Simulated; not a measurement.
## Zn/BN/Cu: the effect of an inserted layer

The clean Zn/BN/Cu junction against two with a changed interface. The lower electrode is Zn hcp(0001), the upper one Cu fcc(111); the barrier is BN zinc blende(111) (whole bilayers). In the first transport cell, after relaxation, the nearest pair of electrode and barrier is Zn–N at 2.06 Å, along the normal, at the lower face and Cu–B at 2.48 Å, at a slant, at the upper one. Added layers are forced onto the same net, whatever their own spacing. All share a net of side 2.613 Å, which strains the lower electrode by -1.8 %, the upper one by +1.8 % and the barrier by +1.8 %, against typed lattice constants near PBE's. The first steps treat the bulk electrodes alone.

Main program and level: unnamed code; PBE DFT, plane waves, PAW files, in the first sound run; inputs show where later runs differ.

**1. The structure**

Symmetry: P6_3/mmc, No. 194, hexagonal system. The conventional cell has a = 2.613 Å, b = 2.613 Å, c = 5.011 Å, α = 90.00°, β = 90.00°, γ = 120.00°. Nearest to Zn lie 12 Zn at 2.61 to 2.92 Å.

**2. Layer spacing of the electrode, 2 atoms, electrode Zn hcp(0001)**

The electrode is held to the junction's net and relaxed along the normal; its spacing is used for the ideal lead layers.

Contents of input.yaml:

```yaml
crystal:
  lattice:
    - [2.613, 0.0, 0.0]
    - [-1.3065, 2.2629243801, 0.0]
    - [0.0, 0.0, 5.0112236842]
  atoms:
    - { symbol: Zn, position: [0.0, 0.0, 0.0] }
    - { symbol: Zn, position: [0.3333333333, 0.6666666667, 0.5] }
kpoints:
  mp_grid: { grid: [18, 18, 6] }
scf:
  occupations: { method: fermi_dirac, width: 0.1 }
  max_iter: 150
hamiltonian:
  xc: pbe
relax:
  f_tol: 0.01
  max_steps: 40
  cell: { fix: [a, b, angles] }
```

Started as:

```console
$ dft run input.yaml --threads 4 --pin off --max-ram 12288MiB --backend cpu --events-out ev --progress --plain --runs-dir out
```

Numbers of over 12 decimals in the logs are rounded to 6 here.

What it wrote:

```text
Engine: dft, aarch64-unknown-linux-gnu
Pseudopotentials: kind: paw
Pseudopotential: Zn, paw, valence charge 12, recommended cutoff 420 eV (normal), Zn.paw
Functional definition: PBE
  parameter kappa = 0.804
  parameter beta = 0.066725
  exchange = pbe_x(kappa = kappa, mu = beta*pi^2/3)
  correlation = pbe_c(beta = beta)
Crystal: 2 atoms, lattice volume = 29.631 Å³
Basis set: ecut = 420 eV, 599 PW (Γ), exchange–correlation on 36×36×72 points (8 copies of the dense FFT grid, shifted against one another)
Bands: 16, of which v1, the nominal top of the filled ones, is band 12 counted from 1 (11 counted from 0)
Symmetry: 24 space group operations
Space group: P63/mmc (ITA 194), of the structure as read, at distance tolerance 3.1e-5 Å
k-points: 148 of 1944
Non-local potential: Zn, projectors of the file, l = 0: 2, l = 1: 2, l = 2: 3, l = 3: 1
PAW form: soft (Blöchl's): semilocal exchange-correlation on the pseudo side does not see the compensation charge
PAW one-centre angular grid: Zn, 590 points (default); XC on 64 Gauss nodes
Initial density: superposition of atomic densities (neutral atoms: chi_scale 0, normalization atom), corrected by the library's trained network
Initial wavefunctions: pseudopotential atomic-orbital guess
Functional: x = pbe(κ = 0.804, μ = 0.219515), c = pbe(β = 0.066725)
SCF iter   1: F=—  HF=-6638.062721 eV  |F-HF|=—  |Δ(HF+E_count)|=         —  Δρ=1.19e-3  dr2=3.54e-4  ethr=1.77e-3  ⟨swp⟩=5.1  Hψ=11732  notcnv=0
preconditioner: auto → none  [metal: Δε(μ)=0.079 eV  Ē_g=13.316 eV  σ=0.100 eV  W_gap=0.20  n_scr=4 (ndim 8)  ℏωp=33.4 eV  f_vac=0.000  D(μ)=0.41/eV (n_scr^D=2)  sad-step TF]
SCF iter   2: F=—  HF=-6638.063071 eV  |F-HF|=—  |Δ(HF+E_count)|=   3.50e-4  Δρ=7.80e-4  dr2=1.70e-4  ethr=1.48e-6  ⟨swp⟩=2.2  Hψ=5386  notcnv=0
SCF iter   3: F=—  HF=-6638.063137 eV  |F-HF|=—  |Δ(HF+E_count)|=   6.64e-5  Δρ=1.00e-3  dr2=1.59e-4  ethr=7.07e-7  ⟨swp⟩=2.0  Hψ=4151  notcnv=0
SCF iter   4: F=—  HF=-6638.063060 eV  |F-HF|=—  |Δ(HF+E_count)|=   7.71e-5  Δρ=1.77e-4  dr2=4.85e-6  ethr=6.61e-7  ⟨swp⟩=2.0  Hψ=3874  notcnv=0
SCF iter   5: F=—  HF=-6638.063053 eV  |F-HF|=—  |Δ(HF+E_count)|=   7.42e-6  Δρ=7.41e-5  dr2=8.76e-7  ethr=2.02e-8  ⟨swp⟩=2.1  Hψ=4114  notcnv=0
SCF iter   6: F=—  HF=-6638.063053 eV  |F-HF|=—  |Δ(HF+E_count)|=   2.65e-7  Δρ=3.46e-5  dr2=1.89e-7  ethr=3.65e-9  ⟨swp⟩=2.5  Hψ=4024  notcnv=0
SCF iter   7: F=-6638.063053 eV  HF=-6638.063053 eV  |F-HF|=6.38e-9  |Δ(HF+E_count)|=   7.52e-8  Δρ=6.08e-6  dr2=5.83e-9  ethr=4.17e-10  ⟨swp⟩=4.8  Hψ=9293  notcnv=0
SCF 1 converged in 7 iterations: F = -6638.063053 eV  dr2 = 5.83e-9
  greatest PAW one-centre occupation: 0.981 electrons in one spin orbital (limit 2), on the Zn atom at site 1 (counted from 0), in its partial waves of l = 2
relax step   1: F+E_penalty+E_count = -6638.06305256 eV  Δ(F+E_penalty+E_count) = +0.000e0 eV  max|allowed force component| = 5.551e-17 eV/Å  Δτ_max = 0.0000 Å  P = +2.505 GPa  Ω = 29.631 Å³  fix = [a, b, alpha, beta, gamma]  reactions: a +2.618, b +2.618 GPa  (7 SCF iters, dr2 threshold 1.00e-7 eV, accepted)
Crystal: 2 atoms, lattice volume = 30.092 Å³
Basis set: ecut = 420 eV, 623 PW (Γ), exchange–correlation on 36×36×72 points (8 copies of the dense FFT grid, shifted against one another)
Initial density: handed on by an earlier stage of this run
Initial wavefunctions: those handed on with the density
iter 1 solved again at ethr=2.25e-6 eV; its pass at ethr=3.10e-3 eV (dr2=5.40e-4 eV) is discarded
SCF iter   1: F=—  HF=-6638.067375 eV  |F-HF|=—  |Δ(HF+E_count)|=         —  Δρ=1.31e-3  dr2=4.90e-4  ethr=2.25e-6  ⟨swp⟩=2.1  Hψ=16089  notcnv=0
preconditioner: auto → none  [metal: Δε(μ)=0.079 eV  Ē_g=13.261 eV  σ=0.100 eV  W_gap=0.19  n_scr=4 (ndim 8)  ℏωp=33.2 eV  f_vac=0.000  D(μ)=0.43/eV (n_scr^D=2)]
SCF iter   2: F=—  HF=-6638.067260 eV  |F-HF|=—  |Δ(HF+E_count)|=   1.15e-4  Δρ=6.95e-4  dr2=6.78e-5  ethr=2.04e-6  ⟨swp⟩=2.0  Hψ=3967  notcnv=0
SCF iter   3: F=—  HF=-6638.067214 eV  |F-HF|=—  |Δ(HF+E_count)|=   4.58e-5  Δρ=2.27e-4  dr2=1.78e-5  ethr=2.83e-7  ⟨swp⟩=2.0  Hψ=4046  notcnv=0
SCF iter   4: F=—  HF=-6638.067210 eV  |F-HF|=—  |Δ(HF+E_count)|=   4.07e-6  Δρ=5.81e-5  dr2=9.29e-7  ethr=7.40e-8  ⟨swp⟩=2.1  Hψ=4094  notcnv=0
SCF iter   5: F=-6638.067210 eV  HF=-6638.067210 eV  |F-HF|=4.90e-9  |Δ(HF+E_count)|=   8.51e-8  Δρ=8.30e-6  dr2=2.01e-8  ethr=8.33e-10  ⟨swp⟩=4.5  Hψ=8769  notcnv=0
SCF 2 converged in 5 iterations: F = -6638.067210 eV  dr2 = 2.01e-8
relax step   2: F+E_penalty+E_count = -6638.06720974 eV  Δ(F+E_penalty+E_count) = -4.157e-3 eV  max|allowed force component| = 7.864e-17 eV/Å  Δτ_max = 0.0000 Å  P = +1.665 GPa  Ω = 30.092 Å³  energy of the carried Pulay correction = -3.348e-4 eV  fix = [a, b, alpha, beta, gamma]  reactions: a +2.062, b +2.062 GPa  (5 SCF iters, dr2 threshold 2.00e-7 eV, accepted)
Crystal: 2 atoms, lattice volume = 30.376 Å³
iter 1 solved again at ethr=8.18e-7 eV; its pass at ethr=3.10e-3 eV (dr2=1.96e-4 eV) is discarded
SCF iter   1: F=—  HF=-6638.067908 eV  |F-HF|=—  |Δ(HF+E_count)|=         —  Δρ=7.73e-4  dr2=1.78e-4  ethr=8.18e-7  ⟨swp⟩=2.0  Hψ=16101  notcnv=0
preconditioner: auto → none  [metal: Δε(μ)=0.022 eV  Ē_g=13.202 eV  σ=0.100 eV  W_gap=0.06  n_scr=4 (ndim 8)  ℏωp=33.0 eV  f_vac=0.000  D(μ)=0.45/eV (n_scr^D=2)]
SCF iter   2: F=—  HF=-6638.067860 eV  |F-HF|=—  |Δ(HF+E_count)|=   4.78e-5  Δρ=4.19e-4  dr2=2.50e-5  ethr=7.43e-7  ⟨swp⟩=2.0  Hψ=3959  notcnv=0
SCF iter   3: F=—  HF=-6638.067846 eV  |F-HF|=—  |Δ(HF+E_count)|=   1.39e-5  Δρ=1.37e-4  dr2=6.61e-6  ethr=1.04e-7  ⟨swp⟩=2.0  Hψ=4037  notcnv=0
SCF iter   4: F=—  HF=-6638.067845 eV  |F-HF|=—  |Δ(HF+E_count)|=   1.48e-6  Δρ=3.72e-5  dr2=4.09e-7  ethr=2.76e-8  ⟨swp⟩=2.1  Hψ=4085  notcnv=0
SCF iter   5: F=-6638.067845 eV  HF=-6638.067845 eV  |F-HF|=1.94e-9  |Δ(HF+E_count)|=   2.00e-8  Δρ=5.83e-6  dr2=1.00e-8  ethr=8.33e-10  ⟨swp⟩=4.1  Hψ=8379  notcnv=0
SCF 3 converged in 5 iterations: F = -6638.067845 eV  dr2 = 1.00e-8
  greatest PAW one-centre occupation: 0.982 electrons in one spin orbital (limit 2), on the Zn atom at site 1 (counted from 0), in its partial waves of l = 2
relax step   3: F+E_penalty+E_count = -6638.06784462 eV  Δ(F+E_penalty+E_count) = -6.349e-4 eV  max|allowed force component| = 7.864e-17 eV/Å  Δτ_max = 0.0000 Å  P = +1.204 GPa  Ω = 30.376 Å³  energy of the carried Pulay correction = -5.392e-4 eV  fix = [a, b, alpha, beta, gamma]  reactions: a +1.761, b +1.761 GPa  (5 SCF iters, dr2 threshold 2.00e-7 eV, accepted)
[...]
relax step   4: F+E_penalty+E_count = -6638.06783077 eV  Δ(F+E_penalty+E_count) = +1.385e-5 eV  max|allowed force component| = 2.776e-17 eV/Å  Δτ_max = 0.0000 Å  P = +1.153 GPa  Ω = 30.409 Å³  energy of the carried Pulay correction = -5.627e-4 eV  fix = [a, b, alpha, beta, gamma]  reactions: a +1.727, b +1.727 GPa  (4 SCF iters, dr2 threshold 2.03e-8 eV, accepted)
Initial wavefunctions: pseudopotential atomic-orbital guess (no wavefunctions were taken with the density)
iter 1 solved again at ethr=6.91e-8 eV; its pass at ethr=3.10e-3 eV (dr2=1.66e-5 eV) is discarded
SCF iter   1: F=—  HF=-6638.068098 eV  |F-HF|=—  |Δ(HF+E_count)|=         —  Δρ=4.67e-4  dr2=1.57e-6  ethr=6.91e-8  ⟨swp⟩=3.1  Hψ=18992  notcnv=0
preconditioner: auto → none  [metal: Δε(μ)=0.014 eV  Ē_g=13.185 eV  σ=0.100 eV  W_gap=0.04  n_scr=4 (ndim 8)  ℏωp=33.0 eV  f_vac=0.000  D(μ)=0.45/eV (n_scr^D=2)]
SCF iter   2: F=—  HF=-6638.068319 eV  |F-HF|=—  |Δ(HF+E_count)|=   2.21e-4  Δρ=2.41e-4  dr2=9.03e-7  ethr=6.52e-9  ⟨swp⟩=2.0  Hψ=4063  notcnv=0
SCF iter   3: F=—  HF=-6638.068383 eV  |F-HF|=—  |Δ(HF+E_count)|=   6.43e-5  Δρ=7.63e-5  dr2=2.85e-7  ethr=3.76e-9  ⟨swp⟩=2.0  Hψ=4136  notcnv=0
SCF iter   4: F=—  HF=-6638.068389 eV  |F-HF|=—  |Δ(HF+E_count)|=   5.29e-6  Δρ=1.14e-5  dr2=1.52e-9  ethr=1.19e-9  ⟨swp⟩=2.0  Hψ=3987  notcnv=0
SCF iter   5: F=—  HF=-6638.068389 eV  |F-HF|=—  |Δ(HF+E_count)|=   1.62e-7  Δρ=7.17e-7  dr2=4.47e-11  ethr=6.35e-12  ⟨swp⟩=2.6  Hψ=4243  notcnv=0
SCF iter   6: F=-6638.068389 eV  HF=-6638.068389 eV  |F-HF|=4.55e-12  |Δ(HF+E_count)|=  4.54e-10  Δρ=4.51e-8  dr2=2.50e-13  ethr=1.00e-12  ⟨swp⟩=5.5  Hψ=10631  notcnv=0
SCF 5 converged in 6 iterations: F = -6638.068389 eV  dr2 = 2.50e-13
relax step   5: F+E_penalty+E_count = -6638.06838892 eV  Δ(F+E_penalty+E_count) = -5.581e-4 eV  max|allowed force component| = 5.089e-17 eV/Å  Δτ_max = 0.0000 Å  P = +1.152 GPa  Ω = 30.409 Å³  fix = [a, b, alpha, beta, gamma]  reactions: a +1.726, b +1.726 GPa  stress off target by 2.30e-3 GPa on what of the cell is left free  SCF on the basis re-selected at this cell (its energy is not comparable with the rows above)  (6 SCF iters)
basis re-selected at this cell: Δ(F+E_penalty+E_count) = -5.581e-4 eV, ΔP = -0.001 GPa vs the last step (what re-selecting the basis moved, of the pressure what is left beyond the Pulay correction that the steps carried, after the strain that the cell walked since its last selection, with what the two solves' SCF thresholds leave and, on support functions, any second-order correction that the steps lacked; it is no m [...]
SCF converged after 6 iterations
Free energy (F): -6638.068389 eV
Harris-Foulkes:  -6638.068389 eV  (|F-HF|=4.55e-12)
Internal energy: -6638.053951 eV  (E = F + TS)
E sigma→0 (E₀):  -6638.061170 eV
Entropy (-TS):   -0.014438 eV (-7.219 meV/atom)
Fermi energy:    10.920157 eV
--- Per-component energies (eV) ---
  E_band       = 96.757262
  E_kinetic    = 262.228929
  E_local      = -3088.076648  (includes V_loc(G=0)·N_el)
  E_nonlocal   = 1220.426880
  E_hartree    = 1295.013237
  E_xc         = -275.708558
  E_vxc        = -105.599022  (∫ρ·V_xc dr)
  E_paw        = -3648.888554  (= ΣΔE_a)
  E_vpaw       = -782.248595  (= ΣTr[D̂ρ^β])
  E_aug_tail   = -0.000740  (compensation charges beyond the density's cutoff)
  E_ewald      = -2403.048497
  E_smearing   = -0.014438  (= −TS)
  E_closure    = 0.000000  (closes the sum)
  Σ components = -6638.068389   (vs F -6638.068389, Δ=0.00e0)
--- Forces (eV/Å), atoms counted from 1 ---
  atom   1  Zn    -0.00000000    -0.00000000     0.00000000
  atom   2  Zn     0.00000000     0.00000000     0.00000000
  max |Σ_I F_I| component: 5.55e-17 eV/Å
--- Stress (GPa, compression-positive) ---
        1.726134       0.000000       0.000000
       -0.000000       1.726134       0.000000
        0.000000       0.000000       0.002297
  P = ⅓ Tr σ = 1.1515 GPa (11.515 kbar)
--- Relaxed structure (4 steps of the walk, 4 accepted, 1 SCFs on fresh bases) ---
  F+E_penalty+E_count = -6638.06838892 eV   max|allowed force component| = 5.089e-17 eV/Å   (the final SCF, on the basis selected at the relaxed cell)
  cell:  # Å, volume = 30.4089 Å³
    - [2.613000, 0, 0.0]
    - [-1.306500, 2.262924, 0.0]
    - [0.0, 0.0, 5.142696]
  atoms:
    - { symbol: Zn, position: [9.251858539620032e-18, -5.0885221963063406e-17, 0.0] }
    - { symbol: Zn, position: [0.333333, 0.666667, 0.5] }
```

The job ended after 3.7 s (4 threads of Arm Neoverse V2, shared host; peak memory 0.36 GiB).

Step by step:

```tsv
step	energy less that of the first step (eV)	largest force component (eV/Å)	pressure (GPa)	volume (Å³)
1	0.0000	0.0000	2.51	29.63
2	-0.0042	0.0000	1.66	30.09
3	-0.0048	0.0000	1.20	30.38
4	-0.0048	0.0000	1.15	30.41
5*	-0.0053	0.0000	1.15	30.41
```

Relaxation steps marked * repeat the geometry before them on a plane-wave basis chosen anew for their cell, so energy and pressure can jump there.

The run keeps the 24 symmetry operations that it works with, so distortions that break them were not tested.

```tsv
conventional cell, symmetrised	before	after	change
a (Å)	2.613	2.613	+0.0 %
b (Å)	2.613	2.613	+0.0 %
c (Å)	5.011	5.143	+2.6 %
volume (Å³/atom)	14.82	15.20	+2.6 %
```

Final coordinates:

```xyz
2
Lattice="2.6130 0.0000 0.0000 -1.3065 2.2629 0.0000 0.0000 0.0000 5.1427" Properties=species:S:1:pos:R:3 pbc="T T T"
Zn    0.0000    0.0000    0.0000
Zn    0.0000    1.5086    2.5713
```

This step gave:

```yaml
free_energy: -6638.0684 eV
fermi_energy: 10.92 eV
pressure: 1.152 GPa
```

The cell grew by 2.6 % in volume.

**3. Layer spacing of the electrode, 3 atoms, electrode Cu fcc(111)**

System of this step: Cu. The structure is trigonal, space group R-3m (No. 166). The conventional cell has a = 2.613 Å, b = 2.613 Å, c = 6.208 Å, α = 90.00°, β = 90.00°, γ = 120.00°. Nearest to Cu lie 12 Cu at 2.56 to 2.61 Å.

The electrode is held to the junction's net and relaxed along the normal; its spacing is used for the ideal lead layers.

input.yaml, the sections that differ from step 2:

```yaml
crystal:
  lattice:
    - [2.613, 0.0, 0.0]
    - [-1.3065, 2.2629243801, 0.0]
    - [0.0, 0.0, 6.208123845]
  atoms:
    - { symbol: Cu, position: [0.0, 0.0, 0.0] }
    - { symbol: Cu, position: [0.3333333333, 0.6666666667, 0.3333333333] }
    - { symbol: Cu, position: [0.6666666667, 0.3333333333, 0.6666666667] }
kpoints:
  mp_grid: { grid: [18, 18, 5] }
# scf, hamiltonian, relax: as in step 2
```

What it wrote:

```text
[...]
Crystal: 3 atoms, lattice volume = 36.709 Å³
Basis set: ecut = 420 eV, 759 PW (Γ), exchange–correlation on 36×36×90 points (8 copies of the dense FFT grid, shifted against one another)
Bands: 35, of which v1, the nominal top of the filled ones, is band 29 counted from 1 (28 counted from 0)
Symmetry: 36 space group operations
[...]
k-points: 165 of 1620
[...]
SCF iter   1: F=—  HF=-19875.520435 eV  |F-HF|=—  |Δ(HF+E_count)|=         —  Δρ=6.87e-4  dr2=3.28e-5  ethr=1.77e-3  ⟨swp⟩=5.0  Hψ=18815  notcnv=0  defer=60
[...]
SCF iter   6: F=-19875.520854 eV  HF=-19875.520854 eV  |F-HF|=6.44e-10  |Δ(HF+E_count)|=   6.29e-9  Δρ=1.86e-6  dr2=6.74e-10  ethr=4.48e-11  ⟨swp⟩=2.3  Hψ=17110  notcnv=0
SCF 1 converged in 6 iterations: F = -19875.520854 eV  dr2 = 6.74e-10
[...]
relax step   1: F+E_penalty+E_count = -19875.52085419 eV  Δ(F+E_penalty+E_count) = +0.000e0 eV  max|allowed force component| = 4.279e-27 eV/Å  Δτ_max = 0.0000 Å  P = -2.917 GPa  Ω = 36.709 Å³  fix = [a, b, alpha, beta, gamma]  reactions: a -4.297, b -4.297 GPa  (6 SCF iters, dr2 threshold 1.00e-7 eV, accepted)
Crystal: 3 atoms, lattice volume = 36.698 Å³
[...]
SCF iter   6: F=-19875.520870 eV  HF=-19875.520870 eV  |F-HF|=0.00e0  |Δ(HF+E_count)|=  3.27e-11  Δρ=1.60e-7  dr2=6.61e-12  ethr=1.00e-12  ⟨swp⟩=1.9  Hψ=13328  notcnv=0
SCF 2 converged in 6 iterations: F = -19875.520870 eV  dr2 = 6.61e-12
relax step   2: F+E_penalty+E_count = -19875.52087006 eV  Δ(F+E_penalty+E_count) = -1.587e-5 eV  max|allowed force component| = 2.030e-27 eV/Å  Δτ_max = 0.0000 Å  P = -2.880 GPa  Ω = 36.698 Å³  energy of the carried Pulay correction = +7.803e-6 eV  fix = [a, b, alpha, beta, gamma]  reactions: a -4.274, b -4.274 GPa  (6 SCF iters, dr2 threshold 6.25e-8 eV, accepted)
Crystal: 3 atoms, lattice volume = 36.684 Å³
Basis set: ecut = 420 eV, 747 PW (Γ), exchange–correlation on 36×36×90 points (8 copies of the dense FFT grid, shifted against one another)
[...]
SCF iter   6: F=-19875.520885 eV  HF=-19875.520885 eV  |F-HF|=7.28e-12  |Δ(HF+E_count)|=  8.00e-11  Δρ=2.42e-7  dr2=1.58e-11  ethr=1.00e-12  ⟨swp⟩=1.3  Hψ=15100  notcnv=0
SCF 3 converged in 6 iterations: F = -19875.520885 eV  dr2 = 1.58e-11
relax step   3: F+E_penalty+E_count = -19875.52088482 eV  Δ(F+E_penalty+E_count) = -1.476e-5 eV  max|allowed force component| = 3.059e-28 eV/Å  Δτ_max = 0.0000 Å  P = -2.828 GPa  Ω = 36.684 Å³  energy of the carried Pulay correction = +1.851e-5 eV  fix = [a, b, alpha, beta, gamma]  reactions: a -4.242, b -4.242 GPa  (6 SCF iters, dr2 threshold 2.09e-8 eV, accepted)
[...]
SCF iter   8: F=-19875.520864 eV  HF=-19875.520864 eV  |F-HF|=3.64e-12  |Δ(HF+E_count)|=    0.00e0  Δρ=4.01e-10  dr2=2.38e-17  ethr=1.00e-12  ⟨swp⟩=2.1  Hψ=15792  notcnv=0
SCF 4 converged in 8 iterations: F = -19875.520864 eV  dr2 = 2.38e-17
relax step   4: F+E_penalty+E_count = -19875.52086432 eV  Δ(F+E_penalty+E_count) = +2.050e-5 eV  max|allowed force component| = 3.740e-29 eV/Å  Δτ_max = 0.0000 Å  P = -2.827 GPa  Ω = 36.684 Å³  fix = [a, b, alpha, beta, gamma]  reactions: a -4.241, b -4.241 GPa  stress off target by 1.87e-3 GPa on what of the cell is left free  SCF on the basis re-selected at this cell (its energy is not comparable with the rows above)  (8 SCF iters)
basis re-selected at this cell: Δ(F+E_penalty+E_count) = +2.050e-5 eV, ΔP = +0.001 GPa vs the last step (what re-selecting the basis moved, of the pressure what is left beyond the Pulay correction that the steps carried, after the strain that the cell walked since its last selection, with what the two solves' SCF thresholds leave and, on support functions, any second-order correction that the steps lacked; it is no m [...]
SCF converged after 8 iterations
Free energy (F): -19875.520864 eV
[...]
Internal energy: -19875.491907 eV  (E = F + TS)
E sigma→0 (E₀):  -19875.506385 eV
Entropy (-TS):   -0.028958 eV (-9.653 meV/atom)
Fermi energy:    16.059552 eV
[...]
--- Stress (GPa, compression-positive) ---
       -4.241479      -0.000000       0.000000
       -0.000000      -4.241479      -0.000000
        0.000000      -0.000000       0.001870
  P = ⅓ Tr σ = -2.8270 GPa (-28.270 kbar)
--- Relaxed structure (3 steps of the walk, 3 accepted, 1 SCFs on fresh bases) ---
[...]
cell:  # Å, volume = 36.6842 Å³
    - [2.613000, 0, 0]
    - [-1.306500, 2.262924, 0]
    - [0, 0, 6.203967]
  atoms:
    - { symbol: Cu, position: [0, 0, 0] }
    - { symbol: Cu, position: [0.333333, 0.666667, 0.333333] }
    - { symbol: Cu, position: [0.666667, 0.333333, 0.666667] }
```

The job ended after 7.6 s (4 threads; peak memory 0.46 GiB; 29 s of CPU time).

Little changed from the start: no atom moved by 0.005 Å and no cell edge by 0.1 %.

This step gave:

| Property | Result |
| --- | --- |
| free energy | -19875.5209 eV |
| Fermi energy | 16.06 eV |
| pressure | -2.827 GPa |

(Continued in part 2 of 6.)

[Logs are printed without paths, hosts, clocks, repeated set-up lines and the standing remarks that a program may print on its own settings, such as how far it seeks lower states.]

[Hosts, paths, dates, database ids (printed as entryN), source tags and the programs' standing remarks are cut or masked in the printed files.]
